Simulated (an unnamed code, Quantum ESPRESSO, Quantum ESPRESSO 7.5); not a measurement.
**5 layers of LiF(001) between Ag(100) leads: ballistic transmission**

How well does the junction conduct in the ballistic limit? It is: 5 layers of LiF(001) between Ag(100) leads.

Calculated with Quantum ESPRESSO 7.5; plane-wave DFT, PBE, GBRV ultrasoft pseudopotentials (cross-check by the unnamed code with PAW datasets).

### 1. Starting point

The cell holds 27 atoms: 17 Ag, 5 F and 5 Li. Its edges and angles: a = 2.934 Å, b = 2.934 Å, c = 46.400 Å, α = 90.0°, β = 90.0°, γ = 90.0°. It derives from LiF. Regions: left lead, 8 atoms (8 Ag); channel, 11 atoms (5 F, 5 Li and 1 Ag); right lead, 8 atoms (8 Ag). The structure is stacked along c, and the current runs across the ab planes.

This run has no spin polarisation although its electron count is odd. A spin-polarised state was not tried and may lie lower.

### 2. SCF with pw.x

One periodic cell holds a stretch of lead, the junction and more lead; the atoms stay as built.

scf.in

```
&control
  prefix = 'scf'
  outdir = './out'
  pseudo_dir = './pseudo'
  calculation = 'scf'
  tprnfor = .true.
/
&system
  ibrav = 0
  nat = 27
  ntyp = 3
  ecutwfc = 40
  ecutrho = 200
  occupations = 'smearing'
  smearing = 'mv'
  degauss = 0.01
/
&electrons
  conv_thr = 1e-07
  mixing_beta = 0.25
  electron_maxstep = 120
  mixing_mode = 'local-TF'
/
ATOMIC_SPECIES
  Ag  107.8682  ag_pbe_v1.4.uspp.F.UPF
  F   18.9984  f_pbe_v1.4.uspp.F.UPF
  Li  6.9400  li_pbe_v1.4.uspp.F.UPF
CELL_PARAMETERS angstrom
  2.93449314192417 0.00000000000000 0.00000000000000
  0.00000000000000 2.93449314192417 0.00000000000000
  0.00000000000000 0.00000000000000 46.40000000000001
ATOMIC_POSITIONS crystal
  Ag  0.000000000000 0.000000000000 0.000000000000
  Ag  0.500000000000 0.500000000000 0.044719827586
  Ag  0.000000000000 0.000000000000 0.089439655172
  Ag  0.500000000000 0.500000000000 0.134159482759
  Ag  0.000000000000 0.000000000000 0.178879310345
  Ag  0.500000000000 0.500000000000 0.223599137931
  Ag  0.000000000000 0.000000000000 0.268318965517
  Ag  0.500000000000 0.500000000000 0.313038793103
  F   0.500000000000 0.500000000000 0.369073275862
  Li  0.000000000000 0.000000000000 0.369073275862
  F   0.000000000000 0.000000000000 0.412176724138
  Li  0.500000000000 0.500000000000 0.412176724138
  F   0.500000000000 0.500000000000 0.455280172414
  Li  0.000000000000 0.000000000000 0.455280172414
  F   0.000000000000 0.000000000000 0.498383620690
  Li  0.500000000000 0.500000000000 0.498383620690
  F   0.500000000000 0.500000000000 0.541487068966
  Li  0.000000000000 0.000000000000 0.541487068966
  Ag  0.500000000000 0.500000000000 0.597521551724
  Ag  0.000000000000 0.000000000000 0.642241379310
  Ag  0.500000000000 0.500000000000 0.686961206897
  Ag  0.000000000000 0.000000000000 0.731681034483
  Ag  0.500000000000 0.500000000000 0.776400862069
  Ag  0.000000000000 0.000000000000 0.821120689655
  Ag  0.500000000000 0.500000000000 0.865840517241
  Ag  0.000000000000 0.000000000000 0.910560344828
  Ag  0.500000000000 0.500000000000 0.955280172414
K_POINTS automatic
  8 8 1 0 0 0
```

Command:

```console
> OMP_NUM_THREADS=1 mpirun -n 4 pw.x -nk 4 -in scf.in > scf.out
```

The log of the run:

```text
Program PWSCF v.7.5 starts
[citation notice left out]

     Parallel version (MPI & OpenMP), running on       4 processor cores
     Number of MPI processes:                 4
     Threads/MPI process:                     1

     MPI processes distributed on     1 nodes
[...]
Current dimensions of program PWSCF are:
     Max number of different atomic species (ntypx) = 10
     Max number of k-points (npk) =  40000
     Max angular momentum in pseudopotentials (lmaxx) =  4
     Message from routine setup:
     using ibrav=0 with symmetry is DISCOURAGED, use correct ibrav instead

     K-points division:     npool     =       4
     Subspace diagonalization in iterative solution of the eigenvalue problem:
     a serial algorithm will be used

     G-vector sticks info
     --------------------
     sticks:   dense  smooth     PW     G-vecs:    dense   smooth      PW
     Sum         489     385    121               129043    91889   16399

     Using Slab Decomposition

     bravais-lattice index     =            0
     lattice parameter (alat)  =       5.5454  a.u.
     unit-cell volume          =    2696.3780 (a.u.)^3
     number of atoms/cell      =           27
     number of atomic types    =            3
     number of electrons       =       373.00
     number of Kohn-Sham states=          224
     kinetic-energy cutoff     =      40.0000  Ry
     charge density cutoff     =     200.0000  Ry
     scf convergence threshold =      1.0E-07
     mixing beta               =       0.2500
     number of iterations used =            8  local-TF  mixing
     Exchange-correlation=  SLA  PW   PBX  PBC
                           (   1   4   3   4   0   0   0)

     celldm(1)=   5.545388  celldm(2)=   0.000000  celldm(3)=   0.000000
     celldm(4)=   0.000000  celldm(5)=   0.000000  celldm(6)=   0.000000

     crystal axes: (cart. coord. in units of alat)
               a(1) = (   1.000000   0.000000   0.000000 )
               a(2) = (   0.000000   1.000000   0.000000 )
               a(3) = (   0.000000   0.000000  15.811930 )

     reciprocal axes: (cart. coord. in units 2 pi/alat)
               b(1) = (  1.000000  0.000000  0.000000 )
               b(2) = (  0.000000  1.000000  0.000000 )
               b(3) = (  0.000000  0.000000  0.063243 )

     PseudoPot. # 1 for Ag read from file:
     ./pseudo/ag_pbe_v1.4.uspp.F.UPF
     Pseudo is Ultrasoft + core correction, Zval = 19.0
     Generated by new atomic code, or converted to UPF format
     Using radial grid of  887 points,  6 beta functions with:
                l(1) =   0
                l(2) =   0
                l(3) =   1
                l(4) =   1
                l(5) =   2
                l(6) =   2
     Q(r) pseudized with  6 coefficients,  rinner =    1.300   1.300   1.300
                                                       1.300   1.300

     PseudoPot. # 2 for F  read from file:
     ./pseudo/f_pbe_v1.4.uspp.F.UPF
     Pseudo is Ultrasoft, Zval =  7.0
     Generated by new atomic code, or converted to UPF format
     Using radial grid of  799 points,  4 beta functions with:
                l(1) =   0
                l(2) =   0
                l(3) =   1
                l(4) =   1
     Q(r) pseudized with  8 coefficients,  rinner =    0.950   0.950   0.950

     PseudoPot. # 3 for Li read from file:
     ./pseudo/li_pbe_v1.4.uspp.F.UPF
     Pseudo is Ultrasoft, Zval =  3.0
     Generated by new atomic code, or converted to UPF format
     Using radial grid of  751 points,  5 beta functions with:
                l(1) =   0
                l(2) =   0
                l(3) =   0
                l(4) =   1
                l(5) =   1
     Q(r) pseudized with 10 coefficients,  rinner =    1.150   1.150   1.150

     atomic species   valence    mass     pseudopotential
     Ag               19.00   107.86820     Ag( 1.00)
     F                 7.00    18.99840     F ( 1.00)
     Li                3.00     6.94000     Li( 1.00)

      8 Sym. Ops. (no inversion) found

   Cartesian axes

     site n.     atom                  positions (alat units)
         1        Ag     tau(   1) = (   0.0000000   0.0000000   0.0000000  )
         2        Ag     tau(   2) = (   0.5000000   0.5000000   0.7071068  )
         3        Ag     tau(   3) = (   0.0000000   0.0000000   1.4142136  )
         4        Ag     tau(   4) = (   0.5000000   0.5000000   2.1213203  )
         5        Ag     tau(   5) = (   0.0000000   0.0000000   2.8284271  )
         6        Ag     tau(   6) = (   0.5000000   0.5000000   3.5355339  )
         7        Ag     tau(   7) = (   0.0000000   0.0000000   4.2426407  )
         8        Ag     tau(   8) = (   0.5000000   0.5000000   4.9497475  )
         9        F      tau(   9) = (   0.5000000   0.5000000   5.8357608  )
        10        Li     tau(  10) = (   0.0000000   0.0000000   5.8357608  )
        11        F      tau(  11) = (   0.0000000   0.0000000   6.5173095  )
        12        Li     tau(  12) = (   0.5000000   0.5000000   6.5173095  )
        13        F      tau(  13) = (   0.5000000   0.5000000   7.1988582  )
        14        Li     tau(  14) = (   0.0000000   0.0000000   7.1988582  )
        15        F      tau(  15) = (   0.0000000   0.0000000   7.8804069  )
        16        Li     tau(  16) = (   0.5000000   0.5000000   7.8804069  )
        17        F      tau(  17) = (   0.5000000   0.5000000   8.5619556  )
        18        Li     tau(  18) = (   0.0000000   0.0000000   8.5619556  )
        19        Ag     tau(  19) = (   0.5000000   0.5000000   9.4479689  )
        20        Ag     tau(  20) = (   0.0000000   0.0000000  10.1550757  )
        21        Ag     tau(  21) = (   0.5000000   0.5000000  10.8621825  )
        22        Ag     tau(  22) = (   0.0000000   0.0000000  11.5692893  )
        23        Ag     tau(  23) = (   0.5000000   0.5000000  12.2763960  )
        24        Ag     tau(  24) = (   0.0000000   0.0000000  12.9835028  )
        25        Ag     tau(  25) = (   0.5000000   0.5000000  13.6906096  )
        26        Ag     tau(  26) = (   0.0000000   0.0000000  14.3977164  )
        27        Ag     tau(  27) = (   0.5000000   0.5000000  15.1048232  )

     number of k points=    15  Marzari-Vanderbilt smearing, width (Ry)=  0.0100
                       cart. coord. in units 2pi/alat
        k(    1) = (   0.0000000   0.0000000   0.0000000), wk =   0.0312500
        k(    2) = (   0.0000000   0.1250000   0.0000000), wk =   0.1250000
        k(    3) = (   0.0000000   0.2500000   0.0000000), wk =   0.1250000
[...]
10.2801  10.3327  10.3652  10.3757  10.4462  10.4528  10.4991  10.5056
    10.5328  10.5341  10.8541  10.8890  10.9408  10.9484  10.9904  10.9975
    11.2730  11.7625  12.3400  12.9678  13.6330  14.3103  14.9455  15.4121
    15.5169  15.5646  15.5798  16.7458  16.7557  17.2055  17.3272  17.5967
    17.7886  18.2001  18.2834  18.7951  18.8871  19.2700  19.4344  19.4518
    19.6041  20.0504  20.1715  20.7649  21.0616  21.1878  21.4729  21.8216
    22.2085  22.3661  23.0004  23.1737  23.8758  23.9840  24.3491  24.8090

          k = 0.0000-0.5000 0.0000 ( 11484 PWs)   bands (ev):

   -78.4251 -78.4251 -78.4115 -78.4114 -78.4085 -78.4061 -78.4060 -78.4045
   -78.4045 -78.3951 -78.3950 -78.3923 -78.3922 -78.3678 -78.3678 -78.2714
   -78.2714 -41.9586 -41.9584 -41.9561 -41.9533 -41.9461 -41.9452 -41.9345
   -41.9319 -41.9275 -41.9265 -41.9178 -41.9174 -41.9156 -41.9119 -41.9105
   -41.8792 -41.8774 -41.8756 -41.8736 -41.8700 -41.8661 -41.8639 -41.8606
   -41.8606 -41.8494 -41.8470 -41.8463 -41.8462 -41.8425 -41.8424 -41.8419
   -41.8410 -41.8406 -41.8406 -41.8406 -41.8357 -41.8354 -41.8289 -41.8289
   -41.8271 -41.8270 -41.8248 -41.8246 -41.7998 -41.7998 -41.7918 -41.7918
   -41.7253 -41.7253 -41.7240 -41.7240 -32.3847 -32.3846 -32.1286 -32.1160
   -32.1138 -10.6174 -10.6090 -10.6033 -10.4866 -10.4854   6.5498   6.5603
     6.8133   6.8396   7.0897   7.3684   7.3697   7.4152   7.4206   7.5029
     7.5035   7.5207   7.6181   7.6439   7.7236   7.7253   7.9006   7.9063
     7.9121   7.9164   8.1006   8.1163   8.2357   8.2800   8.3753   8.4019
     8.4089   8.5582   8.5638   8.5689   8.5784   8.6068   8.6360   8.6371
     8.6431   8.6724   8.6801   8.7173   8.7180   8.7356   8.7362   8.7583
     8.7734   8.7814   8.8010   8.8032   8.8110   8.8260   8.8294   8.8389
     8.8430   8.8647   8.8656   8.9264   8.9313   9.0036   9.0083   9.0137
     9.0149   9.0891   9.0953   9.1950   9.1972   9.2045   9.2262   9.3098
     9.3296   9.4012   9.4195   9.4556   9.4773   9.4883   9.6709   9.7318
     9.8335   9.8634   9.9107   9.9139   9.9806   9.9832  10.0243  10.1067
    10.1350  10.1492  10.2046  10.2202  10.2375  10.3322  10.3460  10.3503
    10.3796  10.4215  10.4298  10.4808  10.4839  10.4854  10.4891  10.5168
    10.5169  10.5300  12.8902  12.8924  12.9088  12.9102  12.9434  12.9445
    12.9857  12.9930  13.0220  13.0372  13.0728  13.0930  13.1238  13.1524
    13.1571  13.4133  13.4142  16.2910  16.2990  16.9191  16.9873  17.2247
    17.4056  17.6836  17.9689  18.2515  18.6287  18.8708  19.2823  19.5477
    19.5718  19.8029  20.0039  20.1669  20.3913  20.6894  21.1212  21.1435
    21.7802  21.8924  22.4840  22.7698  23.4104  23.6235  24.3252  24.5527

          k = 0.1250 0.1250 0.0000 ( 11570 PWs)   bands (ev):

   -78.4299 -78.4298 -78.4165 -78.4146 -78.4144 -78.4101 -78.4083 -78.4083
   -78.4056 -78.3983 -78.3983 -78.3938 -78.3936 -78.3701 -78.3701 -78.2746
   -78.2745 -41.9401 -41.9395 -41.9329 -41.9210 -41.9154 -41.9086 -41.9043
   -41.8981 -41.8895 -41.8884 -41.8883 -41.8787 -41.8787 -41.8740 -41.8739
   -41.8686 -41.8681 -41.8668 -41.8630 -41.8625 -41.8619 -41.8615 -41.8604
   -41.8566 -41.8539 -41.8538 -41.8477 -41.8467 -41.8439 -41.8419 -41.8413
   -41.8411 -41.8401 -41.8286 -41.8273 -41.8269 -41.8252 -41.8245 -41.8226
   -41.8146 -41.8145 -41.8062 -41.8062 -41.8057 -41.8057 -41.7388 -41.7387
   -41.7386 -41.7385 -41.7256 -41.7255 -32.3950 -32.3950 -32.1518 -32.1240
   -32.1113 -10.8974 -10.7807 -10.6172 -10.4697 -10.3946   6.4137   6.6412
     6.7322   6.7329   6.9106   7.0201   7.2383   7.2863   7.5809   7.6170
     7.6246   7.6395   7.6809   7.7489   7.7562   7.7751   7.8211   7.8457
     7.8473   7.8621   7.8775   7.9321   7.9370   7.9858   8.0098   8.0441
     8.0474   8.1001   8.1026   8.1332   8.1526   8.1904   8.2312   8.2793
     8.2881   8.3359   8.3756   8.4156   8.4415   8.4615   8.5308   8.5830
     8.6118   8.6131   8.6167   8.6306   8.6467   8.7191   8.9296   8.9307
     8.9453   8.9547   9.0233   9.0430   9.0542   9.0548   9.0621   9.0653
     9.0781   9.0951   9.1001   9.1013   9.1140   9.1585   9.2214   9.2539
     9.3435   9.3769   9.4520   9.5182   9.5486   9.5556   9.5611   9.5912
     9.5956   9.6210   9.6303   9.6588   9.6743   9.6882   9.7590   9.7711
     9.8318   9.8369   9.8798   9.8930   9.9026   9.9554   9.9965  10.0031
    10.0435  10.0960  10.1509  10.1625  10.1739  10.2164  10.2251  10.2305
    10.2414  10.2531  10.3097  10.3240  10.4546  10.5077  10.5718  10.6538
    10.7034  10.7563  11.0903  11.5211  12.0494  12.6638  13.3460  14.0664
    14.8058  15.5109  16.0843  16.4064  18.3703  19.2508  20.0730  20.6111
    20.7266  21.6510  21.9209  22.2682  22.4043  22.5536  22.6241  22.6543
    22.7274  22.7844  22.9090  23.0647  23.2444  23.2750  23.5851  23.6072
    23.6396  23.9743  24.0639  24.2022  24.3166  24.3478  24.6900  24.8111

[...]
the Fermi energy is    13.4561 ev

!    total energy              =   -5342.28077889 Ry
     estimated scf accuracy    <       0.00000006 Ry
     smearing contrib. (-TS)   =       0.00032275 Ry
     internal energy E=F+TS    =   -5342.28110163 Ry

     The total energy is F=E-TS. E is the sum of the following terms:
     one-electron contribution =  -11218.47827145 Ry
     hartree contribution      =    5764.96796460 Ry
     xc contribution           =    -557.00119451 Ry
     ewald contribution        =     668.23039972 Ry

     convergence has been achieved in  48 iterations

     Forces acting on atoms (cartesian axes, Ry/au):

     atom    1 type  1   force =     0.00000000    0.00000000   -0.00029435
     atom    2 type  1   force =     0.00000000    0.00000000    0.00078637
     atom    3 type  1   force =     0.00000000    0.00000000   -0.00115509
     atom    4 type  1   force =     0.00000000    0.00000000    0.00088982
     atom    5 type  1   force =     0.00000000    0.00000000    0.00038511
     atom    6 type  1   force =     0.00000000    0.00000000   -0.00069572
     atom    7 type  1   force =     0.00000000    0.00000000    0.00422120
     atom    8 type  1   force =     0.00000000    0.00000000   -0.01585153
     atom    9 type  2   force =     0.00000000    0.00000000    0.00784562
     atom   10 type  3   force =     0.00000000    0.00000000    0.00306902
     atom   11 type  2   force =     0.00000000    0.00000000   -0.00037343
     atom   12 type  3   force =     0.00000000    0.00000000    0.00013215
     atom   13 type  2   force =     0.00000000    0.00000000    0.00005646
     atom   14 type  3   force =     0.00000000    0.00000000    0.00017220
     atom   15 type  2   force =     0.00000000    0.00000000    0.00040556
     atom   16 type  3   force =     0.00000000    0.00000000   -0.00010341
     atom   17 type  2   force =     0.00000000    0.00000000   -0.00784875
     atom   18 type  3   force =     0.00000000    0.00000000   -0.00324284
     atom   19 type  1   force =     0.00000000    0.00000000    0.01574744
     atom   20 type  1   force =     0.00000000    0.00000000   -0.00424266
     atom   21 type  1   force =     0.00000000    0.00000000    0.00074163
     atom   22 type  1   force =     0.00000000    0.00000000   -0.00027042
     atom   23 type  1   force =     0.00000000    0.00000000   -0.00081590
     atom   24 type  1   force =     0.00000000    0.00000000    0.00123676
     atom   25 type  1   force =     0.00000000    0.00000000   -0.00082921
     atom   26 type  1   force =     0.00000000    0.00000000    0.00011961
     atom   27 type  1   force =     0.00000000    0.00000000   -0.00008563

     Total force =     0.026182     Total SCF correction =     0.001928

[...]
=------------------------------------------------------------------------------=
   JOB DONE.
=------------------------------------------------------------------------------=
```

It took 37 min on 4 MPI ranks of Intel Xeon Platinum 8259CL at 2.50GHz (Skylake/Cascade Lake), shared host; peak memory 2.5 GiB.

This step gave:

```
free energy  : -72685.4329 eV
Fermi energy : 13.46 eV
```

The program's own clock; routines nest. Time by routine:

```
     routine  wall time (s)   calls
       PWSCF           2242       1
   electrons           2218       1
     c_bands           1956      48
     cegterg           1591     192
       h_psi          801.5     980
        fftw          550.2  241908
    vloc_psi          529.4     980
    sum_band            230      48
      calbec          196.4    1188
h_psi:calbec          132.7     980
  add_vuspsi          126.6     980
       s_psi          125.4     980
     cdiaghg          88.31     976
    init_run             15       1
```

The run needed 48 iterations to bring the estimated error under 1e-07 Ry; the largest force on any atom, held or free, is 0.41 eV/Å.

[end of part 1 of 4]

[Logs are printed without paths, hosts, clocks, repeated set-up lines and the standing remarks that a program may print on its own settings, such as how far it seeks lower states.]

[Hosts, paths, dates, database ids (printed as entryN), source tags and the programs' standing remarks are cut or masked in the printed files.]

[Maps of the electrostatic potential energy from the unnamed code leave out the sawtooth potential of an applied field or a dipole correction, so their vacuum need not be flat; planar profiles and work functions include it.]
